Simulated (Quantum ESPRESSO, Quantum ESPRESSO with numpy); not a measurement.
# CsH (invented, h-BN type): deformation potentials from strained cells, part 2 of 2

What does a small strain do to the gap and valleys of CsH (invented, h-BN type)? The cell was relaxed beforehand at this level; its volume lies 19.3 % under that of the starting entry.

Quantum ESPRESSO 7.5; DFT LDA, scalar-relativistic, plane waves, PseudoDojo stringent norm-conserving pseudopotentials.

So far. Step 6 (Ground state of the strained cell: uniform, -1 %): The run ends at a pressure of 0.30 GPa.

## Step 9: Strained cell: along x, +1 %

bands.in reads:

```
&control
  verbosity = 'high'
   calculation = 'bands'
   prefix = 'x'
   outdir = './tmp'
   pseudo_dir = './pseudo'
/
&system
  nbnd = 18
   ibrav = 0
   nat = 4
   ntyp = 2
   ecutwfc = 74.0
   occupations = 'fixed'
/
&electrons
  diago_full_acc = .true.
  diago_thr_init = 1.0d-9
   conv_thr = 1.0d-10
   mixing_beta = 0.7
   electron_maxstep = 100
/
ATOMIC_SPECIES
 Cs    132.9055  Cs.upf
 H       1.0080  H.upf
CELL_PARAMETERS angstrom
     5.142664005    0.000000000    0.000000000
    -2.571332003    4.409581853    0.000000000
     0.000000000    0.000000000    6.076500607
ATOMIC_POSITIONS crystal
 Cs     0.332540498   0.665080998   0.250000000
 Cs     0.667459502   0.334919002   0.750000000
 H      0.667313520   0.334627039   0.250000000
 H      0.332686480   0.665372961   0.750000000
K_POINTS crystal
 7
  -0.337578883  0.337578883 -0.363500135 1
  -0.337578883  0.337578883  0.363500135 1
   0.000000000 -0.337578883 -0.363500135 1
   0.000000000 -0.337578883  0.363500135 1
  -0.337578883  0.000000000 -0.363500135 1
  -0.337578883  0.000000000  0.363500135 1
   0.333333333  0.333333333  0.500000000 1
```

Command:

```
> OMP_NUM_THREADS=1 mpirun -n 4 pw.x -nk 4 -in bands.in > bands.out
```

Output:

```text
[banner, memory and clock lines left out]
Program PWSCF v.7.5

     Atomic positions and unit cell read from directory:
     ./tmp/x.save/

     Message from routine setup:
     using ibrav=0 with symmetry is DISCOURAGED, use correct ibrav instead

     G-vector sticks info

     bravais-lattice index     =            0
     lattice parameter (alat)  =       9.7182  a.u.
     unit-cell volume          =     929.8988 (a.u.)^3
     number of atoms/cell      =            4
     number of atomic types    =            2
     number of electrons       =        20.00
[...]
-18.5629 -18.5253  -5.8509  -5.7124  -5.3950  -5.2129  -5.1650  -4.9825
[...]
9.2801   9.3361

          k = 0.0000-0.3937-0.3076 ( 10009 PWs)   bands (ev):

[...]
9.2650   9.3399

          k = 0.0000-0.3937 0.3076 ( 10009 PWs)   bands (ev):

[...]
9.2650   9.3399

     [... levels at further points cut ...]
          k = 0.3333 0.5831 0.4232 (  9998 PWs)   bands (ev):

   -18.5391 -18.5391  -5.8815  -5.8815  -5.4245  -5.4245  -4.9566  -4.9566
     2.6812   2.6812   5.9352   5.9352   6.0700   6.0700   8.6123   8.6123
     8.6429   8.6429

     XML data file, pseudopotentials, collected wavefunctions
```

Wall time 6.3 s (4 MPI ranks of Arm Neoverse V2, shared host); peak memory 0.22 GiB.

From the highest filled level of the list; bands 1 to 10 are filled. Levels at the listed points:

```csv
k1,k2,k3,band 8 (eV),band 9 (eV),band 10 (eV),band 11 (eV),band 12 (eV),band 13 (eV)
-0.3376,0.3376,-0.3635,-7.664,-0.4188,-0.325,2.542,2.866,4.574
-0.3376,0.3376,0.3635,-7.664,-0.4188,-0.325,2.542,2.866,4.574
0,-0.3376,-0.3635,-7.668,-0.4235,-0.3326,2.556,2.875,4.543
0,-0.3376,0.3635,-7.668,-0.4235,-0.3326,2.556,2.875,4.543
-0.3376,0,-0.3635,-7.664,-0.4188,-0.325,2.542,2.866,4.574
-0.3376,0,0.3635,-7.664,-0.4188,-0.325,2.542,2.866,4.574
0.3333,0.3333,0.5,-7.638,0,0,3.254,3.254,3.389
```

## Step 10: Ground state of the strained cell: along x, -1 %

The opposite sign, so that central differences cancel the even orders.

The cell differs from the one that the last finished run ended in (a 5.143 → 5.041 Å, b 5.105 → 5.079 Å, γ 120.2 → 119.8°).

relax.in reads:

```
&control
   calculation = 'relax'
   prefix = 'x'
   outdir = './tmp'
   pseudo_dir = './pseudo'
   tprnfor = .true.
   tstress = .true.
   forc_conv_thr = 1.5d-04
   etot_conv_thr = 1.0d-06
   nstep = 40
/
&system
   ibrav = 0
   nat = 4
   ntyp = 2
   ecutwfc = 74.0
   occupations = 'fixed'
   nbnd = 12
/
&electrons
   conv_thr = 1.0d-10
   mixing_beta = 0.7
   electron_maxstep = 100
/
&ions
/
ATOMIC_SPECIES
 Cs    132.9055  Cs.upf
 H       1.0080  H.upf
CELL_PARAMETERS angstrom
     5.040829074    0.000000000    0.000000000
    -2.520414537    4.409581853    0.000000000
     0.000000000    0.000000000    6.076500607
ATOMIC_POSITIONS crystal
 Cs     0.333333333   0.666666667   0.250000000
 Cs     0.666666667   0.333333333   0.750000000
 H      0.666666667   0.333333333   0.250000000
 H      0.333333333   0.666666667   0.750000000
K_POINTS automatic
 6 6 4 0 0 0
```

Command:

```
> OMP_NUM_THREADS=1 mpirun -n 4 pw.x -nk 4 -in relax.in > relax.out
```

Output:

```text
[banner, memory and clock lines left out]
Program PWSCF v.7.5

     Message from routine setup:
     using ibrav=0 with symmetry is DISCOURAGED, use correct ibrav instead

     G-vector sticks info

     bravais-lattice index     =            0
     lattice parameter (alat)  =       9.5258  a.u.
     unit-cell volume          =     911.4850 (a.u.)^3
     number of atoms/cell      =            4
     number of atomic types    =            2
     number of electrons       =        20.00
[...]
bfgs converged in   8 scf cycles and   7 bfgs steps
     (criteria: energy <  1.0E-06 Ry, force <  1.5E-04 Ry/Bohr)

     End of BFGS Geometry Optimization

     Final energy             =     -96.0983500945 Ry

     File ./tmp/x.bfgs deleted, as requested
Begin final coordinates

ATOMIC_POSITIONS (crystal)
[...]
H                0.6660043864        0.3320087718        0.2500000000
H                0.3339956136        0.6679912282        0.7500000000
End final coordinates

     XML data file, charge density, pseudopotentials, collected wavefunctions
[key lines of the parts left out:]
!    total energy              =     -96.09835009 Ry
convergence has been achieved in   6 iterations
```

Run time: 1.9 min. Hardware: 4 MPI ranks; peak memory 0.22 GiB; 7.7 min of CPU time.

Step by step:

```csv
step,energy less that of the first step (eV),largest force (eV/Å)
1,0.0000,0.0163
2,0.0000,0.0155
3,0.0000,0.0147
4,-0.0001,0.0135
5,-0.0001,0.0116
6,-0.0001,0.0088
7,-0.0002,0.0045
8,-0.0002,0.0005
```

From the first step to the last the energy fell by 0.000 eV, and the largest move was 0.007 Å (Cs2 and 1 other atom alike).

## Step 11: Strained cell: along x, -1 %

bands.in, as its differences from that of step 9:

```diff
@@ -26,10 +26,10 @@
 CELL_PARAMETERS angstrom
-     5.142664005    0.000000000    0.000000000
-    -2.571332003    4.409581853    0.000000000
+     5.040829074    0.000000000    0.000000000
+    -2.520414537    4.409581853    0.000000000
      0.000000000    0.000000000    6.076500607
 ATOMIC_POSITIONS crystal
- Cs     0.332540498   0.665080998   0.250000000
- Cs     0.667459502   0.334919002   0.750000000
- H      0.667313520   0.334627039   0.250000000
- H      0.332686480   0.665372961   0.750000000
+ Cs     0.334132653   0.668265307   0.250000000
+ Cs     0.665867347   0.331734693   0.750000000
+ H      0.666004386   0.332008772   0.250000000
+ H      0.333995614   0.667991228   0.750000000
 K_POINTS crystal
```

Command:

```
> OMP_NUM_THREADS=1 mpirun -n 4 pw.x -nk 4 -in bands.in > bands.out
```

Output:

```text
[banner, memory and clock lines left out]
Program PWSCF v.7.5

     Atomic positions and unit cell read from directory:
     ./tmp/x.save/

     Message from routine setup:
     using ibrav=0 with symmetry is DISCOURAGED, use correct ibrav instead

     G-vector sticks info

     bravais-lattice index     =            0
     lattice parameter (alat)  =       9.5258  a.u.
     unit-cell volume          =     911.4850 (a.u.)^3
     number of atoms/cell      =            4
     number of atomic types    =            2
     number of electrons       =        20.00
[...]
-18.4140 -18.3742  -5.7279  -5.5846  -5.2487  -5.0595  -5.0193  -4.8282
[...]
9.4516   9.5184

          k = 0.0000-0.3859-0.3015 (  9787 PWs)   bands (ev):

[...]
9.4774   9.5094

          k = 0.0000-0.3859 0.3015 (  9787 PWs)   bands (ev):

[...]
9.4774   9.5094

     [... levels at further points cut ...]
          k = 0.3333 0.5716 0.4148 (  9808 PWs)   bands (ev):

   -18.3888 -18.3888  -5.7608  -5.7608  -5.2840  -5.2840  -4.7982  -4.7982
     2.8209   2.8209   6.0771   6.0771   6.2104   6.2104   8.7804   8.7804
     8.8143   8.8143

     XML data file, pseudopotentials, collected wavefunctions
```

Run time: 6.2 s. Hardware: 4 MPI ranks; peak memory 0.22 GiB; 24 s of CPU time.

From the highest filled level of the list; bands 1 to 10 are filled. Levels at the listed points:

```csv
k1,k2,k3,band 8 (eV),band 9 (eV),band 10 (eV),band 11 (eV),band 12 (eV),band 13 (eV)
-0.3376,0.3376,-0.3635,-7.649,-0.4297,-0.3471,2.546,2.864,4.584
-0.3376,0.3376,0.3635,-7.649,-0.4297,-0.3471,2.546,2.864,4.584
0,-0.3376,-0.3635,-7.644,-0.4242,-0.3386,2.533,2.855,4.618
0,-0.3376,0.3635,-7.644,-0.4242,-0.3386,2.533,2.855,4.618
-0.3376,0,-0.3635,-7.649,-0.4297,-0.3471,2.546,2.864,4.584
-0.3376,0,0.3635,-7.649,-0.4297,-0.3471,2.546,2.864,4.584
0.3333,0.3333,0.5,-7.619,0,0,3.256,3.256,3.39
```

## Step 12: Ground state of the strained cell: along z, +1 %

A stretch along z gives the potentials and stresses for that axis.

The cell differs from the one that the last finished run ended in (a 5.041 → 5.092 Å, b 5.079 → 5.092 Å, c 6.077 → 6.137 Å, γ 119.8 → 120.0°).

scf.in reads:

```
&control
   calculation = 'scf'
   prefix = 'x'
   outdir = './tmp'
   pseudo_dir = './pseudo'
   tprnfor = .true.
   tstress = .true.
/
&system
   ibrav = 0
   nat = 4
   ntyp = 2
   ecutwfc = 74.0
   occupations = 'fixed'
   nbnd = 12
/
&electrons
   conv_thr = 1.0d-10
   mixing_beta = 0.7
   electron_maxstep = 100
/
ATOMIC_SPECIES
 Cs    132.9055  Cs.upf
 H       1.0080  H.upf
CELL_PARAMETERS angstrom
     5.091746540    0.000000000    0.000000000
    -2.545873270    4.409581853    0.000000000
     0.000000000    0.000000000    6.137265613
ATOMIC_POSITIONS crystal
 Cs     0.333333333   0.666666667   0.250000000
 Cs     0.666666667   0.333333333   0.750000000
 H      0.666666667   0.333333333   0.250000000
 H      0.333333333   0.666666667   0.750000000
K_POINTS automatic
 6 6 4 0 0 0
```

Command:

```
> OMP_NUM_THREADS=1 mpirun -n 4 pw.x -nk 4 -in scf.in > scf.out
```

Output:

```text
[banner, memory and clock lines left out]
Program PWSCF v.7.5

     Message from routine setup:
     using ibrav=0 with symmetry is DISCOURAGED, use correct ibrav instead

     G-vector sticks info

     bravais-lattice index     =            0
     lattice parameter (alat)  =       9.6220  a.u.
     unit-cell volume          =     929.8988 (a.u.)^3
     number of atoms/cell      =            4
     number of atomic types    =            2
     number of electrons       =        20.00
[...]
atom    4 type  2   force =     0.00000000    0.00000000    0.00000000

     Total force =     0.000000     Total SCF correction =     0.000000

     Computing stress (Cartesian axis) and pressure

          total   stress  (Ry/bohr**3)                   (kbar)     P=       -0.98
  -0.00000066  -0.00000000  -0.00000000           -0.10       -0.00       -0.00
  -0.00000000  -0.00000066   0.00000000           -0.00       -0.10        0.00
  -0.00000000   0.00000000  -0.00001874           -0.00        0.00       -2.76

     XML data file, charge density, pseudopotentials, collected wavefunctions
[key lines of the parts left out:]
!    total energy              =     -96.09831194 Ry
convergence has been achieved in   9 iterations
```

It took 15 s on 4 MPI ranks; peak memory 0.22 GiB.

The run ends at a pressure of -0.10 GPa.

## Step 13: Strained cell: along z, +1 %

bands.in, as its differences from that of step 11:

```diff
@@ -26,10 +26,10 @@
 CELL_PARAMETERS angstrom
-     5.040829074    0.000000000    0.000000000
-    -2.520414537    4.409581853    0.000000000
-     0.000000000    0.000000000    6.076500607
+     5.091746540    0.000000000    0.000000000
+    -2.545873270    4.409581853    0.000000000
+     0.000000000    0.000000000    6.137265613
 ATOMIC_POSITIONS crystal
- Cs     0.334132653   0.668265307   0.250000000
- Cs     0.665867347   0.331734693   0.750000000
- H      0.666004386   0.332008772   0.250000000
- H      0.333995614   0.667991228   0.750000000
+ Cs     0.333333333   0.666666667   0.250000000
+ Cs     0.666666667   0.333333333   0.750000000
+ H      0.666666667   0.333333333   0.250000000
+ H      0.333333333   0.666666667   0.750000000
 K_POINTS crystal
```

Command:

```
> OMP_NUM_THREADS=1 mpirun -n 4 pw.x -nk 4 -in bands.in > bands.out
```

Output:

```text
[banner, memory and clock lines left out]
Program PWSCF v.7.5

     Atomic positions and unit cell read from directory:
     ./tmp/x.save/

     Message from routine setup:
     using ibrav=0 with symmetry is DISCOURAGED, use correct ibrav instead

     G-vector sticks info

     bravais-lattice index     =            0
     lattice parameter (alat)  =       9.6220  a.u.
     unit-cell volume          =     929.8988 (a.u.)^3
     number of atoms/cell      =            4
     number of atomic types    =            2
     number of electrons       =        20.00
[...]
-18.5627 -18.5262  -5.8441  -5.7078  -5.3875  -5.2113  -5.1749  -4.9944
[...]
9.2892   9.3135

          k = 0.0000-0.3898-0.3016 ( 10002 PWs)   bands (ev):

[...]
9.2892   9.3135

          k = 0.0000-0.3898 0.3016 ( 10002 PWs)   bands (ev):

[...]
9.2892   9.3135

     [... levels at further points cut ...]
          k = 0.3333 0.5774 0.4148 ( 10020 PWs)   bands (ev):

   -18.5393 -18.5393  -5.8737  -5.8737  -5.4238  -5.4238  -4.9683  -4.9683
     2.6680   2.6680   5.9359   5.9359   6.0529   6.0529   8.6173   8.6173
     8.6502   8.6502

     XML data file, pseudopotentials, collected wavefunctions
```

The job ended after 6.2 s (4 MPI ranks; peak memory 0.22 GiB; 24 s of CPU time).

From the highest filled level of the list; bands 1 to 10 are filled. Levels at the listed points:

```csv
k1,k2,k3,band 8 (eV),band 9 (eV),band 10 (eV),band 11 (eV),band 12 (eV),band 13 (eV)
-0.3376,0.3376,-0.3635,-7.662,-0.4212,-0.3267,2.565,2.873,4.613
-0.3376,0.3376,0.3635,-7.662,-0.4212,-0.3267,2.565,2.873,4.613
0,-0.3376,-0.3635,-7.662,-0.4212,-0.3267,2.565,2.873,4.613
0,-0.3376,0.3635,-7.662,-0.4212,-0.3267,2.565,2.873,4.613
-0.3376,0,-0.3635,-7.662,-0.4212,-0.3267,2.565,2.873,4.613
-0.3376,0,0.3635,-7.662,-0.4212,-0.3267,2.565,2.873,4.613
0.3333,0.3333,0.5,-7.636,0,0,3.268,3.268,3.385
```

## Step 14: Ground state of the strained cell: along z, -1 %

The same strain reversed: the difference of the two runs gives the linear term.

The cell differs from the one that the last finished run ended in (c 6.137 → 6.016 Å).

scf.in, as its differences from that of step 12:

```diff
@@ -27,3 +27,3 @@
     -2.545873270    4.409581853    0.000000000
-     0.000000000    0.000000000    6.137265613
+     0.000000000    0.000000000    6.015735601
 ATOMIC_POSITIONS crystal
```

Command:

```
> OMP_NUM_THREADS=1 mpirun -n 4 pw.x -nk 4 -in scf.in > scf.out
```

Output:

```text
[banner, memory and clock lines left out]
Program PWSCF v.7.5

     Message from routine setup:
     using ibrav=0 with symmetry is DISCOURAGED, use correct ibrav instead

     G-vector sticks info

     bravais-lattice index     =            0
     lattice parameter (alat)  =       9.6220  a.u.
     unit-cell volume          =     911.4850 (a.u.)^3
     number of atoms/cell      =            4
     number of atomic types    =            2
     number of electrons       =        20.00
[...]
atom    4 type  2   force =    -0.00000000    0.00000000   -0.00000000

     Total force =     0.000000     Total SCF correction =     0.000000

     Computing stress (Cartesian axis) and pressure

          total   stress  (Ry/bohr**3)                   (kbar)     P=        1.13
   0.00000129  -0.00000000   0.00000000            0.19       -0.00        0.00
  -0.00000000   0.00000129   0.00000000           -0.00        0.19        0.00
   0.00000000   0.00000000   0.00002050            0.00        0.00        3.02

     XML data file, charge density, pseudopotentials, collected wavefunctions
[key lines of the parts left out:]
!    total energy              =     -96.09830364 Ry
convergence has been achieved in   9 iterations
```

The job ended after 14 s (4 MPI ranks; peak memory 0.22 GiB; 56 s of CPU time).

The run ends at a pressure of 0.11 GPa.

## Step 15: Strained cell: along z, -1 %

bands.in, as its differences from that of step 13:

```diff
@@ -28,3 +28,3 @@
     -2.545873270    4.409581853    0.000000000
-     0.000000000    0.000000000    6.137265613
+     0.000000000    0.000000000    6.015735601
 ATOMIC_POSITIONS crystal
```

Command:

```
> OMP_NUM_THREADS=1 mpirun -n 4 pw.x -nk 4 -in bands.in > bands.out
```

Output:

```text
[banner, memory and clock lines left out]
Program PWSCF v.7.5

     Atomic positions and unit cell read from directory:
     ./tmp/x.save/

     Message from routine setup:
     using ibrav=0 with symmetry is DISCOURAGED, use correct ibrav instead

     G-vector sticks info

     bravais-lattice index     =            0
     lattice parameter (alat)  =       9.6220  a.u.
     unit-cell volume          =     911.4850 (a.u.)^3
     number of atoms/cell      =            4
     number of atomic types    =            2
     number of electrons       =        20.00
[...]
-18.4138 -18.3728  -5.7350  -5.5892  -5.2560  -5.0605  -5.0088  -4.8154
[...]
9.4524   9.5363

          k = 0.0000-0.3898-0.3077 (  9793 PWs)   bands (ev):

[...]
9.4524   9.5363

          k = 0.0000-0.3898 0.3077 (  9793 PWs)   bands (ev):

[...]
9.4524   9.5363

     [... levels at further points cut ...]
          k = 0.3333 0.5774 0.4232 (  9768 PWs)   bands (ev):

   -18.3881 -18.3881  -5.7689  -5.7689  -5.2840  -5.2840  -4.7856  -4.7856
     2.8358   2.8358   6.0769   6.0769   6.2278   6.2278   8.7791   8.7791
     8.8045   8.8045

     XML data file, pseudopotentials, collected wavefunctions
```

Elapsed: 6.2 s, on 4 MPI ranks; peak memory 0.22 GiB.

From the highest filled level of the list; bands 1 to 10 are filled. Levels at the listed points:

```csv
k1,k2,k3,band 8 (eV),band 9 (eV),band 10 (eV),band 11 (eV),band 12 (eV),band 13 (eV)
-0.3376,0.3376,-0.3635,-7.651,-0.4273,-0.3457,2.522,2.856,4.544
-0.3376,0.3376,0.3635,-7.651,-0.4273,-0.3457,2.522,2.856,4.544
0,-0.3376,-0.3635,-7.651,-0.4273,-0.3457,2.522,2.856,4.544
0,-0.3376,0.3635,-7.651,-0.4273,-0.3457,2.522,2.856,4.544
-0.3376,0,-0.3635,-7.651,-0.4273,-0.3457,2.522,2.856,4.544
-0.3376,0,0.3635,-7.651,-0.4273,-0.3457,2.522,2.856,4.544
0.3333,0.3333,0.5,-7.621,0,0,3.241,3.241,3.392
```

## Step 16: Deformation potentials

Levels of different cells share no zero. Differences between bands need none; single edges are taken against the potential at the nuclei and a deep semicore band.

This step: DFT LDA, scalar-relativistic, plane waves, PseudoDojo stringent norm-conserving pseudopotentials (Quantum ESPRESSO with numpy post-processing).

This step gave:

| Property | Result |
| --- | --- |
| modulus for uniform scaling (Voigt) | 9.3 GPa |
| conduction volume potential | 0.843 eV, from the deepest semicore band |
| valence volume potential | -0.044 eV, from the deepest semicore band |
| longitudinal constants | 13.3, 13.3, 28.9 GPa, along x, y and z of the run's Cartesian frame, ions relaxed |
| effective acoustic potentials | 1.06, 0.76 eV, electrons and holes, as the scattering model takes them: the volume part, with a shear part where a uniaxial potential or b and d were obtained; below cubic symmetry the r.m.s. over the strain directions that were run, each counted once |
| bulk modulus | 9.2 GPa |
| volume deformation potential of the gap | 0.886 eV, dE_gap/dlnV |
| pressure coefficient of the gap | -85.9 meV/GPa |

Central differences at +-0.01; hydro per unit volume strain; mean over a degenerate set; potential at the nuclei: smooth potential under a Gaussian of 0.2 Å, mean over atoms; neither reference gives absolute potentials. Deformation, by row:

```csv
strain,band,point,kx (Å⁻¹),ky (Å⁻¹),kz (Å⁻¹),"dE/d(strain), from the electrostatic potential at the nuclei (eV)",the same from the deepest semicore band (eV),lowest branch less the mean (eV),highest branch less the mean (eV)
hydro,conduction,"(0,0.34,0.36)",-0.417,0.241,-0.376,0.957,0.843,-,-
hydro,valence,H,0.411,-0.712,-0.517,0.07,-0.044,0,0
xx,conduction,"(0,0.34,0.36)",-0.417,0.241,-0.376,0.23,0.225,-,-
xx,conduction,"(0,0.34,0.36)",0,-0.481,-0.376,1.588,1.583,-,-
xx,valence,H,0.411,-0.712,-0.517,0.432,0.427,0,0
zz,conduction,"(0,0.34,0.36)",-0.417,0.241,-0.376,1.511,1.177,-,-
zz,valence,H,0.411,-0.712,-0.517,-0.65,-0.984,0,0
```

One per cent more volume, by uniform scaling, moves the gap of 2.54 eV by +9 meV.

## Step 17: What came out

```yaml
modulus_for_uniform_scaling_voigt: 9.3 GPa
conduction_volume_potential: 0.843 eV, from the deepest semicore band
valence_volume_potential: -0.044 eV, from the deepest semicore band
longitudinal_constants: 13.3, 13.3, 28.9 GPa, along x, y and z of the run's Cartesian frame, ions relaxed
effective_acoustic_potentials: 1.06, 0.76 eV, electrons and holes, as the scattering model takes them: the volume part, with a shear part where a uniaxial potential or b and d were obtained; below cubic symmetry the r.m.s. over the strain directions that were run, each counted once
bulk_modulus: 9.2 GPa
volume_deformation_potential_of_the_gap: 0.886 eV, dE_gap/dlnV
pressure_coefficient_of_the_gap: -85.9 meV/GPa
```

What this shows: The gap changes by 0.89 eV per unit of uniform volume strain, and by -86 meV per GPa of hydrostatic pressure. Uniform shrinking of the cell narrows the gap. Pressure strains the axes unevenly, so the pressure coefficient follows from the strain along each axis and is not the volume potential over the bulk modulus. Differences between bands need no reference. Shifts of a single edge depend on the reference, and neither one used here is absolute. Spin–orbit coupling is left out, which can shift and split bands of the heavier elements. The structure was built on a prototype and is not known to exist; its stability against other structures was not tested. Below cubic symmetry pressure strains the axes unequally, so the pressure coefficient is built from the potentials along the axes and differs from −a/B.

[Launcher and loader lines and one remark on files are left out of these logs.]

[Logs are printed without paths, hosts, clocks, repeated set-up lines and the standing remarks that a program may print on its own settings, such as how far it seeks lower states.]

[Hosts, paths, dates, database ids (printed as entryN), source tags and the programs' standing remarks are cut or masked in the printed files.]
